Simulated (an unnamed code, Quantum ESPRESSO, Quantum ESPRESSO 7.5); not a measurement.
# Ga2SSe, 1 layer: response to a perpendicular field

Aim: how Ga2SSe, 1 layer screens a field along its normal, and what the field does to its bands.

Program: Quantum ESPRESSO 7.5. Level of theory: plane-wave DFT, RPBE, GBRV ultrasoft pseudopotentials made under PBE (geometry and cross-check by the unnamed code with PAW datasets; geometry under PBE). Results are calculated unless marked as measured.

## (1) The structure

The cell holds 4 atoms: 1 Se, 2 Ga and 1 S. Its edges and angles: a = 3.705 Å, b = 3.705 Å, c = 21.480 Å, α = 90.0°, β = 90.0°, γ = 120.0°. It derives from Ga2SSe. Vacuum lies along c.

## (2) Geometry from the unnamed code

A relaxation in the unnamed code fixes the structure of this slab for the runs on it.

input.yaml

```yaml
crystal:
  lattice:
    - [3.705, 0.0, 0.0]
    - [-1.8525, 3.208624121, 0.0]
    - [0.0, 0.0, 21.4796752986]
  atoms:
    - { symbol: Se, position: [0.3333333333, 0.6666666667, 0.3957229279] }
    - { symbol: Ga, position: [0.0, 0.0, 0.4513335359] }
    - { symbol: Ga, position: [0.0, 0.0, 0.564929294] }
    - { symbol: S, position: [0.3333333333, 0.6666666667, 0.6042770721] }
kpoints:
  mp_grid: { grid: [12, 12, 1] }
hamiltonian:
  xc: pbe
scf:
  occupations: { method: fermi_dirac, width: 0.05 }
  convergence: { dr2_threshold: 1.0e-08 }
efield:
  axis: 3
  dipole_correction: true
  ramp_position: 0.97
  ramp_width: 0.04
relax:
  f_tol: 0.01
  cell: { fix: [c, alpha, beta] }
output:
  write_potential: true
  write_density: true
  volumetric_format: npy
```

Command:

```bash
$ dft run input.yaml --threads 4 --pin off --max-ram 8192MiB --backend cpu --events-out ev --progress --plain --runs-dir out
```

Numbers of over 12 decimals in the logs are rounded to 6 here.

Log:

```text
Warning: relax.cell: scf.convergence.dr2_threshold = 1e-8 eV is looser than the 4e-10 eV advised for a relaxation that steers and ends on the stress (1e-10 eV for each atom of the cell: 4). What an SCF threshold leaves in a stress goes as its square root, and in the free energy as the threshold itself, and one threshold admits the most on a small cell: [figures from the program's tests cut] Set scf.convergence.dr2_threshold to 4e-10 eV or tighter. The threshold is an SCF's pass mark: one that does not reach it within its budget of iterations ends unconverged, or closes short of it on a stop that the run arms, and scf.convergence.dr2_threshold's page says what that costs each kind of run
Engine: dft, aarch64-unknown-linux-gnu
Pseudopotentials: kind: paw
Pseudopotential: Se, paw, valence charge 16, recommended cutoff 420 eV (normal), Se.paw
Pseudopotential: Ga, paw, valence charge 13, recommended cutoff 420 eV (normal), Ga.paw
Pseudopotential: S, paw, valence charge 6, recommended cutoff 420 eV (normal), S.paw
Functional definition: PBE
  parameter kappa = 0.804
  parameter beta = 0.066725
  exchange = pbe_x(kappa = kappa, mu = beta*pi^2/3)
  correlation = pbe_c(beta = beta)
Crystal: 4 atoms, lattice volume = 255.349 Å³
Basis set: ecut = 420 eV, 4979 PW (Γ), exchange–correlation on 50×50×288 points (8 copies of the dense FFT grid, shifted against one another)
Bands: 29, of which v1, the nominal top of the filled ones, is band 24 counted from 1 (23 counted from 0)
Symmetry: 6 space group operations
Space group: P3m1 (ITA 156), of the structure as read, at distance tolerance 6.3e-5 Å
k-points: 19 of 144 (time reversal used)
Non-local potential: Se, projectors of the file, l = 0: 2, l = 1: 2, l = 2: 3, l = 3: 1
Non-local potential: Ga, projectors of the file, l = 0: 2, l = 1: 2, l = 2: 3, l = 3: 1
Non-local potential: S, projectors of the file, l = 0: 2, l = 1: 2, l = 2: 2
PAW form: soft (Blöchl's): semilocal exchange-correlation on the pseudo side does not see the compensation charge
PAW one-centre angular grid: Se, 590 points (default); XC on 64 Gauss nodes
PAW one-centre angular grid: Ga, 590 points (default); XC on 64 Gauss nodes
PAW one-centre angular grid: S, 110 points (default); XC on 64 Gauss nodes
Initial density: superposition of atomic densities (neutral atoms: chi_scale 0, normalization atom), corrected by the library's trained network
Initial wavefunctions: pseudopotential atomic-orbital guess
Functional: x = pbe(κ = 0.804, μ = 0.219515), c = pbe(β = 0.066725)
SCF iter   1: F=—  HF=-13939.478559 eV  |F-HF|=—  |Δ(HF+E_count)|=         —  Δρ=1.29e-3  dr2=1.43e-2  ethr=1.77e-3  p=0.033 e·Å  D=2.30e-2 V/Å  ΔV_dip=-0.49 eV  dr2_dipole=3.65e-3  V_vac-E_F(+/−)=4.59/5.09 eV  ⟨swp⟩=7.3  Hψ=2787  notcnv=0
efield: sawtooth ramp at fractional position 0.9700 (set: `efield.ramp_position`, or a place that a band, a saddle search or an elastic batch's reference lends), width 0.0400; the density the first Hamiltonian is built on has a dipole p = 0.033 e·Å; the dipole correction subtracts the counter field D = 2.30e-2 V/Å, which shifts the + side's vacuum level by -0.49 eV against the − side's; the planar-averaged density in the ramp window peaks in size at 2.0e-5 e/Å³
preconditioner: auto → Resta (q_TF=auto, 2.065 Å⁻¹)  ε∞=2.0  [insulator: Δε(μ)=1.583 eV  Ē_g=14.386 eV  σ=0.050 eV  W_gap=1.00  n_scr=44 (ndim 8)  ℏωp=14.3 eV  f_vac=0.636  D(μ)=0.00/eV (n_scr^D=0)  ε∞_Penn≈2.0  vacuum switching on, ρ_ref=1.5e-2 e/Å³]
SCF iter   2: F=—  HF=-13939.479669 eV  |F-HF|=—  |Δ(HF+E_count)|=   1.11e-3  Δρ=9.08e-4  dr2=1.62e-2  ethr=2.97e-5  p=0.005 e·Å  D=3.40e-3 V/Å  ΔV_dip=-0.07 eV  dr2_dipole=5.48e-3  V_vac-E_F(+/−)=4.74/4.82 eV  ⟨swp⟩=2.6  Hψ=906  notcnv=0  defer=13
SCF iter   3: F=—  HF=-13939.477393 eV  |F-HF|=—  |Δ(HF+E_count)|=   2.28e-3  Δρ=3.48e-4  dr2=5.28e-4  ethr=2.97e-5  p=0.021 e·Å  D=1.50e-2 V/Å  ΔV_dip=-0.32 eV  dr2_dipole=1.19e-4  V_vac-E_F(+/−)=4.65/4.98 eV  ⟨swp⟩=2.2  Hψ=743  notcnv=0  defer=13
SCF iter   4: F=—  HF=-13939.477833 eV  |F-HF|=—  |Δ(HF+E_count)|=   4.39e-4  Δρ=1.01e-4  dr2=3.49e-5  ethr=1.10e-6  p=0.018 e·Å  D=1.26e-2 V/Å  ΔV_dip=-0.27 eV  dr2_dipole=2.05e-8  V_vac-E_F(+/−)=4.68/4.95 eV  ⟨swp⟩=2.2  Hψ=686  notcnv=0  defer=13
SCF iter   5: F=—  HF=-13939.477896 eV  |F-HF|=—  |Δ(HF+E_count)|=   6.34e-5  Δρ=3.64e-5  dr2=5.20e-6  ethr=7.27e-8  p=0.017 e·Å  D=1.23e-2 V/Å  ΔV_dip=-0.26 eV  dr2_dipole=8.37e-9  V_vac-E_F(+/−)=4.68/4.94 eV  ⟨swp⟩=2.0  Hψ=809  notcnv=0  defer=13
SCF iter   6: F=—  HF=-13939.477937 eV  |F-HF|=—  |Δ(HF+E_count)|=   4.10e-5  Δρ=1.13e-5  dr2=5.22e-7  ethr=1.08e-8  p=0.017 e·Å  D=1.21e-2 V/Å  ΔV_dip=-0.26 eV  dr2_dipole=1.29e-9  V_vac-E_F(+/−)=4.68/4.94 eV  ⟨swp⟩=2.0  Hψ=827  notcnv=0  defer=13
SCF iter   7: F=—  HF=-13939.477937 eV  |F-HF|=—  |Δ(HF+E_count)|=   2.04e-7  Δρ=4.27e-6  dr2=4.73e-8  ethr=1.09e-9  p=0.017 e·Å  D=1.21e-2 V/Å  ΔV_dip=-0.26 eV  dr2_dipole=1.30e-10  V_vac-E_F(+/−)=4.68/4.94 eV  ⟨swp⟩=2.6  Hψ=999  notcnv=0  defer=13
SCF iter   8: F=-13939.477937 eV  HF=-13939.477937 eV  |F-HF|=1.34e-8  |Δ(HF+E_count)|=   1.12e-7  Δρ=1.33e-6  dr2=3.97e-9  ethr=2.08e-11  p=0.017 e·Å  D=1.21e-2 V/Å  ΔV_dip=-0.26 eV  dr2_dipole=7.39e-11  V_vac-E_F(+/−)=4.68/4.94 eV  ⟨swp⟩=9.1  Hψ=3866  notcnv=0
SCF 1 converged in 8 iterations: F = -13939.477937 eV  dr2 = 3.97e-9
  greatest PAW one-centre occupation: 1.000 electrons in one spin orbital (limit 2), on the Se atom at site 0 (counted from 0), in its partial waves of l = 2
relax step   1: F+E_penalty+E_count = -13939.47793729 eV  Δ(F+E_penalty+E_count) = +0.000e0 eV  max|allowed force component| = 1.463e0 eV/Å  Δτ_max = 0.0000 Å  P = +1.380 GPa  Ω = 255.349 Å³  fix = [c, alpha, beta]  reactions: c +1.354 GPa  (8 SCF iters, accepted)
Crystal: 4 atoms, lattice volume = 253.572 Å³
Basis set: ecut = 420 eV, 4955 PW (Γ), exchange–correlation on 50×50×288 points (8 copies of the dense FFT grid, shifted against one another)
Initial density: handed on by an earlier stage of this run
Initial wavefunctions: those handed on with the density
iter 1 solved again at ethr=1.88e-4 eV; its pass at ethr=3.10e-3 eV (dr2=9.01e-2 eV) is discarded
SCF iter   1: F=—  HF=-13939.649567 eV  |F-HF|=—  |Δ(HF+E_count)|=         —  Δρ=4.03e-3  dr2=8.64e-2  ethr=1.88e-4  p=0.017 e·Å  D=1.21e-2 V/Å  ΔV_dip=-0.26 eV  dr2_dipole=1.37e-2  V_vac-E_F(+/−)=4.72/4.98 eV  ⟨swp⟩=1.9  Hψ=2858  notcnv=0
[...]
SCF iter   7: F=—  HF=-13939.638588 eV  |F-HF|=—  |Δ(HF+E_count)|=   1.18e-7  Δρ=2.83e-6  dr2=1.96e-8  ethr=4.46e-10  p=-0.019 e·Å  D=-1.31e-2 V/Å  ΔV_dip=0.28 eV  dr2_dipole=1.04e-10  V_vac-E_F(+/−)=5.05/4.77 eV  ⟨swp⟩=2.9  Hψ=989  notcnv=0  defer=1
SCF iter   8: F=-13939.638588 eV  HF=-13939.638588 eV  |F-HF|=2.06e-9  |Δ(HF+E_count)|=   1.31e-8  Δρ=9.25e-7  dr2=1.74e-9  ethr=2.08e-11  p=-0.019 e·Å  D=-1.31e-2 V/Å  ΔV_dip=0.28 eV  dr2_dipole=9.31e-11  V_vac-E_F(+/−)=5.05/4.77 eV  ⟨swp⟩=8.5  Hψ=3663  notcnv=0
SCF 3 converged in 8 iterations: F = -13939.638588 eV  dr2 = 1.74e-9
relax step   3: F+E_penalty+E_count = -13939.63858795 eV  Δ(F+E_penalty+E_count) = -7.268e-3 eV  max|allowed force component| = 6.776e-2 eV/Å  Δτ_max = 0.0195 Å  P = +0.085 GPa  Ω = 257.060 Å³  energy of the carried Pulay correction = -1.194e-4 eV  fix = [c, alpha, beta]  reactions: c +0.057 GPa  (8 SCF iters, accepted)
[...]
relax step   4: F+E_penalty+E_count = -13939.63894809 eV  Δ(F+E_penalty+E_count) = -3.601e-4 eV  max|allowed force component| = 9.944e-3 eV/Å  Δτ_max = 0.0036 Å  P = +0.014 GPa  Ω = 257.613 Å³  energy of the carried Pulay correction = -1.578e-4 eV  fix = [c, alpha, beta]  reactions: c +0.008 GPa  (6 SCF iters, accepted)
Initial wavefunctions: pseudopotential atomic-orbital guess (no wavefunctions were taken with the density)
iter 1 solved again at ethr=5.45e-7 eV; its pass at ethr=3.10e-3 eV (dr2=2.62e-4 eV) is discarded
SCF iter   1: F=—  HF=-13939.634754 eV  |F-HF|=—  |Δ(HF+E_count)|=         —  Δρ=1.51e-4  dr2=1.31e-6  ethr=5.45e-7  p=-0.018 e·Å  D=-1.25e-2 V/Å  ΔV_dip=0.27 eV  dr2_dipole=3.44e-9  V_vac-E_F(+/−)=5.06/4.79 eV  ⟨swp⟩=3.0  Hψ=4184  notcnv=0
efield: sawtooth ramp at fractional position 0.9700 (set: `efield.ramp_position`, or a place that a band, a saddle search or an elastic batch's reference lends), width 0.0400; the density the first Hamiltonian is built on has a dipole p = -0.018 e·Å; the dipole correction subtracts the counter field D = -1.25e-2 V/Å, which shifts the + side's vacuum level by +0.27 eV against the − side's; the planar-averaged density in the ramp window peaks in size at 1.0e-5 e/Å³
preconditioner: auto → Resta (q_TF=auto, 2.062 Å⁻¹)  ε∞=2.0  [insulator: Δε(μ)=2.021 eV  Ē_g=14.167 eV  σ=0.050 eV  W_gap=1.00  n_scr=44 (ndim 8)  ℏωp=14.3 eV  f_vac=0.627  D(μ)=0.00/eV (n_scr^D=0)  ε∞_Penn≈2.0  vacuum switching on, ρ_ref=1.5e-2 e/Å³]
SCF iter   2: F=—  HF=-13939.637521 eV  |F-HF|=—  |Δ(HF+E_count)|=   2.77e-3  Δρ=7.56e-5  dr2=4.11e-7  ethr=2.74e-9  p=-0.018 e·Å  D=-1.25e-2 V/Å  ΔV_dip=0.27 eV  dr2_dipole=7.45e-9  V_vac-E_F(+/−)=5.06/4.79 eV  ⟨swp⟩=3.1  Hψ=1036  notcnv=0
SCF iter   3: F=—  HF=-13939.638929 eV  |F-HF|=—  |Δ(HF+E_count)|=   1.41e-3  Δρ=1.70e-5  dr2=2.89e-7  ethr=8.56e-10  p=-0.018 e·Å  D=-1.26e-2 V/Å  ΔV_dip=0.27 eV  dr2_dipole=5.40e-8  V_vac-E_F(+/−)=5.06/4.79 eV  ⟨swp⟩=3.0  Hψ=1001  notcnv=0
SCF iter   4: F=—  HF=-13939.639081 eV  |F-HF|=—  |Δ(HF+E_count)|=   1.52e-4  Δρ=4.03e-6  dr2=7.60e-8  ethr=6.02e-10  p=-0.018 e·Å  D=-1.25e-2 V/Å  ΔV_dip=0.27 eV  dr2_dipole=2.94e-8  V_vac-E_F(+/−)=5.06/4.79 eV  ⟨swp⟩=3.4  Hψ=1010  notcnv=0
SCF iter   5: F=-13939.639099 eV  HF=-13939.639097 eV  |F-HF|=2.14e-6  |Δ(HF+E_count)|=   1.58e-5  Δρ=1.09e-6  dr2=3.73e-9  ethr=2.08e-11  p=-0.018 e·Å  D=-1.25e-2 V/Å  ΔV_dip=0.27 eV  dr2_dipole=6.30e-10  V_vac-E_F(+/−)=5.06/4.79 eV  ⟨swp⟩=9.0  Hψ=4099  notcnv=0
SCF 5 converged in 5 iterations: F = -13939.639099 eV  dr2 = 3.73e-9
relax step   5: F+E_penalty+E_count = -13939.63909895 eV  Δ(F+E_penalty+E_count) = -1.509e-4 eV  max|allowed force component| = 9.972e-3 eV/Å  Δτ_max = 0.0000 Å  P = +0.013 GPa  Ω = 257.613 Å³  fix = [c, alpha, beta]  reactions: c +0.007 GPa  stress off target by 1.64e-2 GPa on what of the cell is left free  SCF on the basis re-selected at this cell (its energy is not comparable with the rows above)  (5 SCF iters)
basis re-selected at this cell: Δ(F+E_penalty+E_count) = -1.509e-4 eV, ΔP = -0.001 GPa vs the last step (what re-selecting the basis moved, of the pressure what is left beyond the Pulay correction that the steps carried, after the strain that the cell walked since its last selection, with what the two solves' SCF thresholds leave and, on support functions, any second-order correction that the steps lacked; it is no m [...]
WARN: The input density's exchange-correlation potential varies sharply where the density is thin. Do not read a vacuum level from v_tot or v_xc, or from such a field of the output density. On a cell that repeats whose density bears no net charge and no dipole along the vacuum's axis use v_es (v_loc + v_h of the components); under efield.dipole_correction with no amplitude use v_es + v_field, which holds any external [...]
SCF converged after 5 iterations
Free energy (F): -13939.639099 eV
Harris-Foulkes:  -13939.639097 eV  (|F-HF|=2.14e-6)
Internal energy: -13939.639099 eV  (E = F + TS)
E sigma→0 (E₀):  -13939.639099 eV
Fermi energy:    -0.570620 eV
Dipole field:    D = -0.012516 V/Å  (p = -0.017819 e·Å, saw-weighted, corrected)
Work function:   Φ+ = 5.0617 eV   Φ− = 4.7928 eV
Levels:          The Fermi level and band energies are counted from a zero that moves with the ramp; work functions are not
--- Per-component energies (eV) ---
  E_band       = -919.127794
  E_kinetic    = 454.379716
  E_local      = -37688.858879  (includes V_loc(G=0)·N_el)
  E_nonlocal   = 282.656912
  E_hartree    = 18470.943290
  E_xc         = -338.183819
  E_vxc        = -299.739044  (∫ρ·V_xc dr)
  E_paw        = -6489.764223  (= ΣΔE_a)
  E_vpaw       = -609.341928  (= ΣTr[D̂ρ^β])
  E_aug_tail   = -0.000789  (compensation charges beyond the density's cutoff)
  E_efield     = 0.000112  (sawtooth field / dipole correction)
  E_vefield    = -0.111660  (∫n·V_field dr)
  E_ewald      = 11369.188581
  E_smearing   = -0.000000  (= −TS)
  E_closure    = -0.000000  (closes the sum)
  Σ components = -13939.639099   (vs F -13939.639099, Δ=0.00e0)
--- Forces (eV/Å), atoms counted from 1 ---
  atom   1  Se     0.00000000     0.00000000    -0.00997465
  atom   2  Ga     0.00000000    -0.00000000     0.00886970
  atom   3  Ga     0.00000000    -0.00000000     0.00454615
  atom   4  S      0.00000000     0.00000000    -0.00345299
  max |Σ_I F_I| component: 1.18e-5 eV/Å
--- Stress (GPa, compression-positive) ---
        0.016399      -0.000000      -0.000000
        0.000000       0.016399      -0.000000
       -0.000000      -0.000000       0.007062
  P = ⅓ Tr σ = 0.0133 GPa (0.133 kbar)
--- Band table (eV; the first three rows and the last of 19) ---
  k-point 0: bands = [... 20 lower, -2.8143, -1.8911, -1.8911, -1.7670, 0.3674, 1.5524, 3.2896, 3.2896, ... 1 higher]
  k-point 1: bands = [... 20 lower, -2.9081, -2.4710, -2.0073, -1.6852, 0.7831, 1.9731, 2.9726, 3.4202, ... 1 higher]
  k-point 2: bands = [... 20 lower, -3.4022, -3.1455, -2.2941, -1.6651, 1.3504, 1.9279, 3.2000, 3.7001, ... 1 higher]
  k-point 18: bands = [... 20 lower, -5.1125, -3.7750, -3.0984, -3.0867, 1.0430, 1.8299, 3.1620, 4.0249, ... 1 higher]
--- Relaxed structure (4 steps of the walk, 4 accepted, 1 SCFs on fresh bases) ---
  F+E_penalty+E_count = -13939.63909895 eV   max|allowed force component| = 9.972e-3 eV/Å   (the final SCF, on the basis selected at the relaxed cell)
  cell:  # Å, volume = 257.6131 Å³
    - [3.721387, 0, 0]
    - [-1.860693, 3.222815, 0]
    - [0, 0, 21.4796752986]
  atoms:
    - { symbol: Se, position: [0.333333, 0.666667, 0.392158] }
    - { symbol: Ga, position: [-2.397266076275688e-18, -3.769236731989913e-17, 0.448569] }
    - { symbol: Ga, position: [-1.2131794823096823e-18, -3.7354056864480283e-17, 0.563530] }
    - { symbol: S, position: [0.333333, 0.666667, 0.612006] }
```

Elapsed: 27 s, on 4 threads of Arm Neoverse N1, shared host; peak memory 0.64 GiB; 1.7 min of CPU time.

The steps of the relaxation:

```
step  energy less that of the first step (eV)  largest force component (eV/Å)  pressure (GPa)  volume (Å³)
   1                                   0.0000                          1.4630            1.38       255.35
   2                                  -0.1534                          0.2328            0.31       253.57
   3                                  -0.1607                          0.0678            0.09       257.06
   4                                  -0.1610                          0.0099            0.01       257.61
  5*                                  -0.1612                          0.0100            0.01       257.61
```

Relaxation steps marked * repeat the geometry before them on a plane-wave basis chosen anew for their cell, so energy and pressure can jump there.

Forces are held to the 6 operations that the run works with; a distortion that breaks them can't arise in this run.

```
cell as run  before  after  change
      a (Å)   3.705  3.721  +0.4 %
      b (Å)   3.705  3.721  +0.4 %
```

The atoms that moved most (Å, along periodic axes as changes of fractional coordinates times the final cell, across vacuum about the mean position):

| atom | dx | dy | dz | length |
| --- | --- | --- | --- | --- |
| S4 | 0.000 | 0.000 | 0.166 | 0.166 |
| Se1 | 0.000 | 0.000 | -0.077 | 0.077 |
| Ga2 | 0.000 | 0.000 | -0.059 | 0.059 |
| Ga3 | 0.000 | 0.000 | -0.030 | 0.030 |

The relaxed structure:

```xyz
4
Lattice="3.7214 0.0000 0.0000 -1.8607 3.2228 0.0000 0.0000 0.0000 21.4797" Properties=species:S:1:pos:R:3
Se    0.0000    2.1485    8.4234
Ga    0.0000    0.0000    9.6351
Ga    0.0000    0.0000   12.1044
S     0.0000    2.1485   13.1457
```

This step gave:

- free energy: -13939.6391 eV
- Fermi energy: -0.5706 eV
- gap by band count: 2.021 eV
- symmetry operations: 6
- dipole along the normal: -0.01782 e·Å
- vacuum level at the upper face over a Fermi level inside the gap: 5.062 eV
- vacuum level at the lower face over a Fermi level inside the gap: 4.793 eV

(Continued in part 2 of 6.)

[Logs are printed without paths, hosts, clocks, repeated set-up lines and the standing remarks that a program may print on its own settings, such as how far it seeks lower states.]

[Hosts, paths, dates, database ids (printed as entryN), source tags and the programs' standing remarks are cut or masked in the printed files.]

[Maps of the electrostatic potential energy from the unnamed code leave out the sawtooth potential of an applied field or a dipole correction, so their vacuum need not be flat; planar profiles and work functions include it.]
